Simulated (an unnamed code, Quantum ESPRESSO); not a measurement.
# Sc2AsP (invented, CuAu-ordered zincblende type): band edges in two programs, part 2 of 6

How far can the band-edge numbers of Sc2AsP (invented, CuAu-ordered zincblende type) be trusted? Compute them twice, with different programs.

Quantum ESPRESSO 7.5 and the unnamed code; DFT PBEsol, scalar-relativistic, plane waves, GBRV ultrasoft pseudopotentials (the session's first sound run).

So far, gap on the ground-state mesh (eV): step 2 (ground state, Quantum ESPRESSO) 1.35.

## (3) Bands over the whole zone, Quantum ESPRESSO

Transport needs the bands over the whole zone. They are solved at fixed density on 14×14×10 points, with empty bands.

nscf.in reads:

```
 &control
  verbosity = 'high'
    calculation='nscf',
    prefix='x',
    outdir='./tmp',
    pseudo_dir='./pseudo',
 /
 &system
  nbnd = 26
    ibrav=0,
    nat=4,
    ntyp=3,
    ecutwfc=40.0,
    ecutrho=240.0,
    occupations='fixed',
 /
 &electrons
  diago_full_acc = .true.
  diago_thr_init = 1.0d-9
    conv_thr=1.0d-12,
    mixing_beta=0.7,
    electron_maxstep=100,
 /
ATOMIC_SPECIES
 P      30.9738  P.upf
 As     74.9216  As.upf
 Sc     44.9559  Sc.upf
CELL_PARAMETERS angstrom
     4.218539363    0.000000000    0.000000000
     0.000000000    4.218539363    0.000000000
     0.000000000    0.000000000    5.928812734
ATOMIC_POSITIONS crystal
 P      0.000000000   0.000000000   0.000000000
 As     0.500000000   0.500000000   0.500000000
 Sc     0.000000000   0.500000000   0.240185600
 Sc     0.500000000   0.000000000   0.759814400
K_POINTS automatic
 14 14 10 0 0 0
```

Run with:

```
OMP_NUM_THREADS=1 mpirun -n 4 pw.x -nk 4 -in nscf.in > nscf.out
```

Output:

```text
[banner, memory and clock lines left out]
Program PWSCF v.7.5

     Atomic positions and unit cell read from directory:
     ./tmp/x.save/

     Message from routine setup:
     using ibrav=0 with symmetry is DISCOURAGED, use correct ibrav instead

     G-vector sticks info

     bravais-lattice index     =            0
     lattice parameter (alat)  =       7.9719  a.u.
     unit-cell volume          =     712.0140 (a.u.)^3
     number of atoms/cell      =            4
     number of atomic types    =            3
     number of electrons       =        32.00
     number of Kohn-Sham states=           26
     kinetic-energy cutoff     =      40.0000  Ry
     charge density cutoff     =     240.0000  Ry
     Exchange-correlation= SLA  PW   PSX  PSC
                           (   1   4  10   8   0   0   0)

     celldm(1)=   7.971884  celldm(2)=   0.000000  celldm(3)=   0.000000
     celldm(4)=   0.000000  celldm(5)=   0.000000  celldm(6)=   0.000000

     crystal axes: (cart. coord. in units of alat)
               a(1) = (   1.000000   0.000000   0.000000 )
               a(2) = (   0.000000   1.000000   0.000000 )
               a(3) = (   0.000000   0.000000   1.405418 )

     reciprocal axes: (cart. coord. in units 2 pi/alat)
               b(1) = (  1.000000  0.000000  0.000000 )
               b(2) = (  0.000000  1.000000  0.000000 )
               b(3) = (  0.000000  0.000000  0.711532 )

     PseudoPot. # 1 for P  read from file:
     ./pseudo/P.upf
     Pseudo is Ultrasoft + core correction, Zval =  5.0
     Using radial grid of  903 points,  6 beta functions with:
                l(1) =   0
                l(2) =   0
                l(3) =   1
                l(4) =   1
                l(5) =   2
                l(6) =   2
     Q(r) pseudized with  8 coefficients,  rinner =    1.300   1.300   1.300
                                                       1.300   1.300

     PseudoPot. # 2 for As read from file:
     ./pseudo/As.upf
     Pseudo is Ultrasoft + core correction, Zval =  5.0
     Using radial grid of  875 points,  6 beta functions with:
                l(1) =   0
                l(2) =   0
                l(3) =   1
                l(4) =   1
                l(5) =   2
                l(6) =   2
     Q(r) pseudized with  8 coefficients,  rinner =    1.300   1.300   1.300
                                                       1.300   1.300

     PseudoPot. # 3 for Sc read from file:
     ./pseudo/Sc.upf
     Pseudo is Ultrasoft + core correction, Zval = 11.0
     Using radial grid of  849 points,  6 beta functions with:
                l(1) =   0
                l(2) =   0
                l(3) =   1
                l(4) =   1
                l(5) =   2
                l(6) =   2
     Q(r) pseudized with  6 coefficients,  rinner =    1.200   1.200   1.200
                                                       1.200   1.200

     atomic species   valence    mass     pseudopotential
     P                 5.00    30.97380     P ( 1.00)
     As                5.00    74.92160     As( 1.00)
     Sc               11.00    44.95590     Sc( 1.00)

      8 Sym. Ops. (no inversion) found

   Cartesian axes

     site n.     atom                  positions (alat units)
         1        P      tau(   1) = (   0.0000000   0.0000000   0.0000000  )
         2        As     tau(   2) = (   0.5000000   0.5000000   0.7027092  )
         3        Sc     tau(   3) = (   0.0000000   0.5000000   0.3375613  )
         4        Sc     tau(   4) = (   0.5000000   0.0000000   1.0678571  )

   Crystallographic axes

     site n.     atom                  positions (cryst. coord.)
         1        P      tau(   1) = (  0.0000000  0.0000000  0.0000000  )
         2        As     tau(   2) = (  0.5000000  0.5000000  0.5000000  )
         3        Sc     tau(   3) = (  0.0000000  0.5000000  0.2401856  )
         4        Sc     tau(   4) = (  0.5000000  0.0000000  0.7598144  )

     number of k points=   216
                       cart. coord. in units 2pi/alat
        k(    1) = (   0.0000000   0.0000000   0.0000000), wk =   0.0010204
        k(    2) = (   0.0000000   0.0000000   0.0711532), wk =   0.0020408
        k(    3) = (   0.0000000   0.0000000   0.1423064), wk =   0.0020408
        k(    4) = (   0.0000000   0.0000000   0.2134596), wk =   0.0020408
        k(    5) = (   0.0000000   0.0000000   0.2846128), wk =   0.0020408
        k(    6) = (   0.0000000   0.0000000  -0.3557659), wk =   0.0010204
        [...]

                       cryst. coord.
        k(    1) = (   0.0000000   0.0000000   0.0000000), wk =   0.0010204
        k(    2) = (   0.0000000   0.0000000   0.1000000), wk =   0.0020408
        k(    3) = (   0.0000000   0.0000000   0.2000000), wk =   0.0020408
        k(    4) = (   0.0000000   0.0000000   0.3000000), wk =   0.0020408
        k(    5) = (   0.0000000   0.0000000   0.4000000), wk =   0.0020408
        k(    6) = (   0.0000000   0.0000000  -0.5000000), wk =   0.0010204
        [...]

     Dense  grid:    44631 G-vectors     FFT dimensions: (  40,  40,  60)

     Smooth grid:    24273 G-vectors     FFT dimensions: (  36,  36,  45)

     Check: negative core charge=   -0.000002

     The potential is recalculated from file :
     ./tmp/x.save/charge-density

     Starting wfcs are   34 randomized atomic wfcs

     Band Structure Calculation
     Davidson diagonalization with overlap

     Computing kpt #:     1  of    54 on this pool

     Computing kpt #:     2  of    54 on this pool

     Computing kpt #:     3  of    54 on this pool

     Computing kpt #:     4  of    54 on this pool

     Computing kpt #:     5  of    54 on this pool

     Computing kpt #:     6  of    54 on this pool

     Computing kpt #:     7  of    54 on this pool

     Computing kpt #:     8  of    54 on this pool

     Computing kpt #:     9  of    54 on this pool

     Computing kpt #:    10  of    54 on this pool

     Computing kpt #:    11  of    54 on this pool

     Computing kpt #:    12  of    54 on this pool

     Computing kpt #:    13  of    54 on this pool

     Computing kpt #:    14  of    54 on this pool

     Computing kpt #:    15  of    54 on this pool

     Computing kpt #:    16  of    54 on this pool

[...]
Computing kpt #:    47  of    54 on this pool

     Computing kpt #:    48  of    54 on this pool

     Computing kpt #:    49  of    54 on this pool

     Computing kpt #:    50  of    54 on this pool

     Computing kpt #:    51  of    54 on this pool

     Computing kpt #:    52  of    54 on this pool

     Computing kpt #:    53  of    54 on this pool

     Computing kpt #:    54  of    54 on this pool

     ethr =  1.00E-09,  avg # of iterations = 41.6

     End of band structure calculation

          k = 0.0000 0.0000 0.0000 (  2987 PWs)   bands (ev):

   -43.5246 -43.5213 -22.2770 -22.2537 -22.2537 -22.2358 -22.2272 -22.2272
    -4.3194  -3.1416   2.6891   4.2465   4.2465   4.3138   4.8768   4.8768
     6.3228   7.6500   7.6995   7.9650   8.3062   8.4990   8.4990   8.7424
    11.2587  11.2587

          k = 0.0000 0.0000 0.0712 (  3003 PWs)   bands (ev):

   -43.5246 -43.5214 -22.2760 -22.2535 -22.2535 -22.2368 -22.2274 -22.2274
    -4.2986  -3.1685   2.7101   4.2404   4.2520   4.2520   4.8591   4.8591
     6.3466   7.6590   7.6633   8.0727   8.2895   8.5587   8.5587   8.8551
    11.1619  11.1619

          k = 0.0000 0.0000 0.1423 (  3011 PWs)   bands (ev):

   -43.5243 -43.5216 -22.2732 -22.2530 -22.2530 -22.2398 -22.2279 -22.2279
    -4.2390  -3.2441   2.7749   4.0471   4.2680   4.2680   4.8122   4.8122
     6.4195   7.5434   7.7018   8.2421   8.3791   8.7312   8.7312   9.1621
    10.9039  10.9039

          k = 0.0000 0.0000 0.2135 (  3046 PWs)   bands (ev):

   -43.5240 -43.5219 -22.2688 -22.2523 -22.2523 -22.2444 -22.2287 -22.2287
    -4.1505  -3.3525   2.8878   3.7901   4.2916   4.2916   4.7518   4.7518
     6.5431   7.3691   7.7611   8.1718   8.8426   8.9987   8.9987   9.5884
    10.5467  10.5467

     [... levels at further points cut ...]
          k =-0.5000-0.5000-0.3558 (  3080 PWs)   bands (ev):

   -43.5214 -43.5214 -22.2755 -22.2683 -22.2576 -22.2507 -22.2507 -22.2408
    -3.4738  -2.9328   3.3723   3.3723   3.7732   3.7732   4.6565   4.6739
     6.3521   6.5494   7.5482   7.5482   8.2279   8.2279   8.5962   8.8268
     9.4736   9.4736

     highest occupied, lowest unoccupied level (ev):     4.8768    6.2240

     XML data file, pseudopotentials, collected wavefunctions
```

Hardware: 4 MPI ranks of Arm Neoverse V2, shared host.

This step gave:

```
gap on the band mesh : 1.347 eV
```

(Part 2 of 6 ends here.)

[Launcher and loader lines and one remark on files are left out of these logs.]

[Logs are printed without paths, hosts, clocks, repeated set-up lines and the standing remarks that a program may print on its own settings, such as how far it seeks lower states.]

[Hosts, paths, dates, database ids (printed as entryN), source tags and the programs' standing remarks are cut or masked in the printed files.]
